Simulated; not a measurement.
# Simulated STM of Pb(111)-(2x2)-C, fcc site, part 3 of 3

Aim: Tersoff-Hamann images and vacuum spectra of Pb(111)-(2x2)-C, fcc site.

Plane-wave DFT, PBE-D3(BJ), built-in PAW (the session's first sound run).

So far, work function, upper face (eV): step 2 (relaxation) 4.59; step 3 (band densities for the images) 4.60.

**4. The same run with other settings**

Level of this step: plane-wave DFT, PBE-D3(BJ), built-in PAW; Tersoff-Hamann images.

A run with a changed input: it repeats the earlier run that gave the images with kpoints.mp_grid.grid from [12, 12, 1] to [3, 3, 1]; its output block differs too.

Contents of input.yaml:

```yaml
crystal:
  lattice:
    - [7.0003571337, 0.0, 0.0]
    - [3.5001785669, 6.0624871134, 0.0]
    - [0.0, 0.0, 26.5943306831]
  atoms:
    - { symbol: Pb, position: [0.0, 0.0, 0.3196169929] }
    - { symbol: Pb, position: [0.0, 0.5, 0.3196169929] }
    - { symbol: Pb, position: [0.5, 0.0, 0.3196169929] }
    - { symbol: Pb, position: [0.5, 0.5, 0.3196169929] }
    - { symbol: Pb, position: [0.1666666667, 0.1666666667, 0.4270791383] }
    - { symbol: Pb, position: [0.1666666667, 0.6666666667, 0.4270791383] }
    - { symbol: Pb, position: [0.6666666667, 0.1666666667, 0.4270791383] }
    - { symbol: Pb, position: [0.6666666667, 0.6666666667, 0.4270791383] }
    - { symbol: Pb, position: [0.3352028232, 0.3352028232, 0.5363608021] }
    - { symbol: Pb, position: [0.3352028232, 0.8295943537, 0.5363608021] }
    - { symbol: Pb, position: [0.8295943537, 0.3352028232, 0.5363608021] }
    - { symbol: Pb, position: [0.8333333333, 0.8333333333, 0.5323511955] }
    - { symbol: Pb, position: [0.0001786924, 0.0001786924, 0.6475704855] }
    - { symbol: Pb, position: [0.0001786924, 0.4996426151, 0.6475704855] }
    - { symbol: Pb, position: [0.4996426151, 0.0001786924, 0.6475704855] }
    - { symbol: Pb, position: [0.5, 0.5, 0.6385143355] }
    - { symbol: C, position: [0.1666666667, 0.1666666667, 0.6863760756] }
kpoints:
  mp_grid: { grid: [3, 3, 1] }
hamiltonian:
  xc: pbe
  dispersion: d3bj
scf:
  occupations: { method: fermi_dirac, width: 0.05 }
  convergence: { dr2_threshold: 1.0e-09 }
  n_extra_bands: 33
efield:
  axis: 3
  dipole_correction: true
  ramp_position: 0.97
  ramp_width: 0.06
output:
  band_densities: [{ e_range: [-1.0, 0] }, { e_range: [0, 1.0] }]
  write_potential: true
  write_density: true
  volumetric_format: npy
```

Launch:

```sh
dft run input.yaml --threads 4 --pin off --max-ram 12288MiB --backend cpu --events-out ev --progress --plain --runs-dir out
```

Numbers of over 12 decimals in the logs are rounded to 6 here.

Output:

```text
[...]
Crystal: 17 atoms, lattice volume = 1128.652 Å³
Basis set: ecut = 420 eV, 22019 PW (Γ)
Bands: 147, of which v1, the nominal top of the filled ones, is band 114 counted from 1 (113 counted from 0)
Symmetry: 6 space group operations
[...]
k-points: 3 of 9 (time reversal used)
[...]
SCF iter   1: F=—  HF=-190752.974558 eV  |F-HF|=—  |Δ(HF+E_count)|=         —  Δρ=3.13e-3  dr2=9.34e-1  ethr=1.77e-3  p=-0.182 e·Å  D=-2.91e-2 V/Å  ΔV_dip=0.77 eV  dr2_dipole=3.60e-1  V_vac-E_F(+/−)=4.45/3.67 eV  ⟨swp⟩=8.0  Hψ=1903  notcnv=0  defer=14
[...]
SCF iter  10: F=-190752.927411 eV  HF=-190752.927411 eV  |F-HF|=0.00e0  |Δ(HF+E_count)|=   5.88e-9  Δρ=2.12e-7  dr2=8.09e-10  ethr=1.00e-12  p=-0.161 e·Å  D=-2.59e-2 V/Å  ΔV_dip=0.69 eV  dr2_dipole=1.38e-11  V_vac-E_F(+/−)=4.53/3.84 eV  ⟨swp⟩=16.3  Hψ=2658  notcnv=0
SCF 1 converged in 10 iterations: F = -190752.927411 eV  dr2 = 8.09e-10
[...]
SCF converged after 10 iterations
Free energy (F): -190752.927411 eV
[...]
Internal energy: -190752.832842 eV  (E = F + TS)
E sigma→0 (E₀):  -190752.880126 eV
Entropy (-TS):   -0.094569 eV (-5.563 meV/atom)
Fermi energy:    2.431336 eV
Dipole field:    D = -0.025880 V/Å  (p = -0.161422 e·Å, saw-weighted, corrected)
Work function:   Φ+ = 4.5283 eV   Φ− = 3.8401 eV
[...]
--- Band table (eV) ---
  k-point 0: bands = [... 110 lower, 1.6141, 1.9402, 1.9402, 3.1731, 3.2969, 3.4159, 3.4159, 3.7728, ... 29 higher]
  k-point 1: bands = [... 110 lower, 1.6845, 1.8590, 2.0943, 2.2681, 2.4790, 2.6442, 3.0108, 3.1272, ... 29 higher]
  k-point 2: bands = [... 110 lower, 1.9783, 2.0307, 2.3556, 2.3916, 2.5018, 2.6299, 2.6420, 2.9380, ... 29 higher]
--- Band densities, each state counted as filled ---
  window                                       electrons  max residual (eV)  cut levels
  e_range: [-1, 0]                             10.444444             3.5e-6           0
  e_range: [0, 1]                              11.111111             7.2e-5           0
```

Run time: 23 s. Hardware: 4 threads of Arm Neoverse V1, shared host; peak memory 2.3 GiB; 89 s of CPU time.

```csv
quantity,this run,earlier run,difference
"work function, upper face (eV)",4.528,4.596,-0.068
"work function, lower face (eV)",3.840,3.868,-0.028
dipole along the normal (e·Å),-0.1614,-0.1707,0.0092
decay constant at -1 V (Å⁻¹),1.258,1.249,0.0093
"corrugation at -1 V, setpoint from 3.5 Å (Å)",0.8768,0.8924,-0.016
decay constant at +1 V (Å⁻¹),1.067,1.125,-0.058
"corrugation at +1 V, setpoint from 3.5 Å (Å)",0.4057,0.3886,0.017
```

What moves beyond 0.01 in its unit (for the dipole 0.5 % and 5e-5 e·Å, for corrugations under 0.1 Å a tenth of their size): dipole along the normal (+0.00925 e·Å), work function, upper face (-0.0675 eV), decay constant at +1 V (-0.0579 Å⁻¹), work function, lower face (-0.0281 eV) and corrugation at +1 V, setpoint from 3.5 Å (+0.0171 Å), among others.

The change shows in the results, which are not taken further.

**5. A changed input**

Another changed input: it repeats the earlier run that gave the images with scf.mixing.algorithm to anderson, scf.mixing.beta to 0.9, scf.algorithm to density_mixing, scf.occupations.method from fermi_dirac to methfessel_paxton and scf.occupations.width from 0.05 to 0.1; its output block differs too.

Changes to input.yaml since step 4:

```diff
@@ -24,3 +24,3 @@
 kpoints:
-  mp_grid: { grid: [3, 3, 1] }
+  mp_grid: { grid: [12, 12, 1] }
 hamiltonian:
@@ -29,5 +29,7 @@
 scf:
-  occupations: { method: fermi_dirac, width: 0.05 }
+  occupations: { method: methfessel_paxton, width: 0.1 }
   convergence: { dr2_threshold: 1.0e-09 }
   n_extra_bands: 33
+  mixing: { algorithm: anderson, beta: 0.9 }
+  algorithm: density_mixing
 efield:
```

Output:

```text
[...]
Crystal: 17 atoms, lattice volume = 1128.652 Å³
Basis set: ecut = 420 eV, 22019 PW (Γ)
Bands: 147, of which v1, the nominal top of the filled ones, is band 114 counted from 1 (113 counted from 0)
Symmetry: 6 space group operations
[...]
k-points: 19 of 144 (time reversal used)
[...]
SCF iter   1: F=—  HF=-190753.232992 eV  |F-HF|=—  |Δ(HF+E_count)|=         —  Δρ=2.77e-3  dr2=8.23e-1  ethr=1.77e-3  p=-0.182 e·Å  D=-2.91e-2 V/Å  ΔV_dip=0.77 eV  dr2_dipole=3.68e-1  V_vac-E_F(+/−)=4.55/3.78 eV  ⟨swp⟩=7.9  Hψ=12132  notcnv=0  defer=114
[...]
SCF iter  10: F=-190753.203272 eV  HF=-190753.203272 eV  |F-HF|=5.82e-11  |Δ(HF+E_count)|=  2.91e-11  S|Δr|=    0.00e0  Δρ=8.71e-8  dr2=1.27e-10  ethr=1.00e-12  p=-0.171 e·Å  D=-2.74e-2 V/Å  ΔV_dip=0.73 eV  dr2_dipole=3.18e-12  V_vac-E_F(+/−)=4.61/3.88 eV  ⟨swp⟩=15.1  Hψ=14958  notcnv=0
SCF 1 converged in 10 iterations: F = -190753.203272 eV  dr2 = 1.27e-10
[...]
SCF converged after 10 iterations
Stability not checked: this state was not tested for a lower state beside it, because cold or Methfessel-Paxton smearing, or corrected tetrahedra, fill the levels in a way that the test cannot read (fill_not_monotonic; see scf.lower_state_search)
Free energy (F): -190753.203272 eV
[...]
Internal energy: -190753.203958 eV  (E = F + TS)
E sigma→0 (E₀):  -190753.203444 eV
Entropy (-TS):   0.000686 eV (0.040 meV/atom)
Fermi energy:    2.355064 eV
Dipole field:    D = -0.027426 V/Å  (p = -0.171062 e·Å, saw-weighted, corrected)
Work function:   Φ+ = 4.6064 eV   Φ− = 3.8771 eV
[...]
--- Band table (eV; the first three rows and the last of 19) ---
  k-point 0: bands = [... 110 lower, 1.6179, 1.9478, 1.9478, 3.1743, 3.2995, 3.4303, 3.4303, 3.7814, ... 29 higher]
  k-point 1: bands = [... 110 lower, 1.5250, 1.9316, 2.0010, 2.9152, 3.2275, 3.3597, 3.5519, 3.7863, ... 29 higher]
  k-point 2: bands = [... 110 lower, 1.3863, 1.8841, 2.0645, 2.5405, 3.0308, 3.1908, 3.6756, 3.8005, ... 29 higher]
  k-point 18: bands = [... 110 lower, 1.9973, 2.0485, 2.3707, 2.4156, 2.5156, 2.6563, 2.6579, 2.9594, ... 29 higher]
--- Band densities, each state counted as filled ---
  window                                       electrons  max residual (eV)  cut levels
  e_range: [-1, 0]                             10.583333             3.5e-6           0
  e_range: [0, 1]                               8.305556             1.2e-4           0
```

The job ended after 2.6 min (4 threads; peak memory 5.2 GiB; 10 min of CPU time).

This step gave:

- energy at zero smearing: -190753.2034 eV
- work function, upper face: 4.606 eV
- work function, lower face: 3.877 eV
- dipole along the normal: -0.1711 e·Å
- decay constant at +1 V: 1.126 Å⁻¹
- step between the vacuum levels: 0.7293 eV

Tip height over the top atom over a1 and a2. Constant current at the density 1.631e-05 e/Å^3, sample bias -1 V.

Ten even steps from '0' (3.09 Å) to '9' (3.99 Å):
```
345677777765433211001123
234556666655432211101112
223345555554332211100111
112233444443322111100011
111122223322221111000000
000111111111111100001110
100000000000000000011111
110000000000000000011111
211100000000000000111222
222110000000000000112223
333221000000000000122333
544332100000000000123344
665543210000000000123455
676655421000000000124556
777776543100000000134567
888887654310000000134567
889988765421000000124567
899999876542100000124567
899999987653210000123567
889999988754321000123457
789999998765321100112356
678999998765432100012345
677889988776432110011234
566788888766532211011223
```
Columns: a1 from 0 to 0.958; rows upwards: a2 from 0 to 0.958.

Tip height over the top atom over a1 and a2. Constant current at the density 1.247e-05 e/Å^3, sample bias +1 V.

Values in Å, 12 rows by 16 columns, each cell a mean:
```
3.53 3.53 3.54 3.55 3.56 3.56 3.54 3.53 3.52 3.53 3.54 3.54 3.55 3.55 3.54 3.53
3.52 3.49 3.47 3.46 3.45 3.45 3.45 3.45 3.47 3.49 3.52 3.54 3.56 3.56 3.56 3.54
3.52 3.49 3.44 3.41 3.38 3.37 3.37 3.38 3.40 3.43 3.47 3.51 3.54 3.55 3.56 3.55
3.52 3.49 3.44 3.40 3.37 3.35 3.34 3.35 3.36 3.38 3.41 3.45 3.50 3.53 3.54 3.54
3.52 3.49 3.44 3.40 3.37 3.35 3.35 3.35 3.35 3.35 3.37 3.40 3.45 3.48 3.52 3.53
3.53 3.51 3.46 3.41 3.37 3.35 3.35 3.36 3.36 3.36 3.35 3.36 3.40 3.44 3.50 3.52
3.57 3.56 3.52 3.47 3.40 3.36 3.34 3.35 3.36 3.36 3.35 3.34 3.37 3.42 3.49 3.54
3.62 3.64 3.61 3.57 3.48 3.42 3.36 3.35 3.35 3.35 3.35 3.35 3.36 3.41 3.49 3.56
3.65 3.69 3.70 3.67 3.60 3.52 3.43 3.39 3.37 3.36 3.36 3.36 3.38 3.41 3.49 3.57
3.64 3.70 3.73 3.72 3.68 3.62 3.53 3.47 3.42 3.41 3.40 3.40 3.41 3.43 3.49 3.56
3.60 3.66 3.71 3.72 3.70 3.66 3.59 3.54 3.49 3.47 3.46 3.46 3.46 3.47 3.50 3.54
3.55 3.59 3.63 3.65 3.66 3.64 3.60 3.56 3.53 3.52 3.51 3.51 3.51 3.51 3.52 3.53
```
Columns: a1 from 0 to 0.958; rows upwards: a2 from 0 to 0.958.

```csv
quantity,this run,earlier run,difference
"work function, upper face (eV)",4.606,4.596,0.011
"work function, lower face (eV)",3.877,3.868,0.0089
dipole along the normal (e·Å),-0.1711,-0.1707,-3.9e-4
decay constant at -1 V (Å⁻¹),1.249,1.249,-2.5e-5
"corrugation at -1 V, setpoint from 3.5 Å (Å)",0.8935,0.8924,0.0011
decay constant at +1 V (Å⁻¹),1.126,1.125,9.5e-4
"corrugation at +1 V, setpoint from 3.5 Å (Å)",0.3947,0.3886,0.0062
```

What moves beyond 0.01 in its unit (for the dipole 0.5 % and 5e-5 e·Å, for corrugations under 0.1 Å a tenth of their size): work function, upper face (+0.0106 eV).

**6. What came out**

| Item | Value |
| --- | --- |
| work function | 4.60 eV |
| filled states, sample bias -0.3 V, setpoint the mean density at 3.5 Å | corrugation 1.6 Å, highest over C |
| filled states, sample bias -1 V, setpoint the mean density at 3.5 Å | corrugation 0.89 Å, highest over C |
| filled states, sample bias -2 V, setpoint the mean density at 3.5 Å | corrugation 0.86 Å, highest over C |
| empty states, sample bias +0.3 V, setpoint the mean density at 3.5 Å | corrugation 0.78 Å, highest over C |
| empty states, sample bias +1 V, setpoint the mean density at 3.5 Å | corrugation 0.39 Å, highest over C |
| empty states, sample bias +2 V, setpoint the mean density at 3.5 Å | corrugation 0.27 Å, highest 2.0 Å off the nearest upper atom (Pb) |

The bright spots lie over C in the filled states and over C or, by bias and height, over a site between the upper atoms in the empty states, with corrugations from 0.27 to 1.6 Å. Between 3 and 5 Å the density falls as exp(−2κz) with κ from 1.02 to 1.27 Å⁻¹, so the current drops by a factor of 7.7 to 13 per ångström. The Tersoff-Hamann model takes an s-wave tip and leaves out forces between tip and sample. The in-plane cell was held at the value typed in, not relaxed. Spin-orbit coupling is left out, which matters for the bands of elements this heavy.

[Logs are printed without paths, hosts, clocks, repeated set-up lines and the standing remarks that a program may print on its own settings, such as how far it seeks lower states.]

[Hosts, paths, dates, database ids (printed as entryN), source tags and the programs' standing remarks are cut or masked in the printed files.]
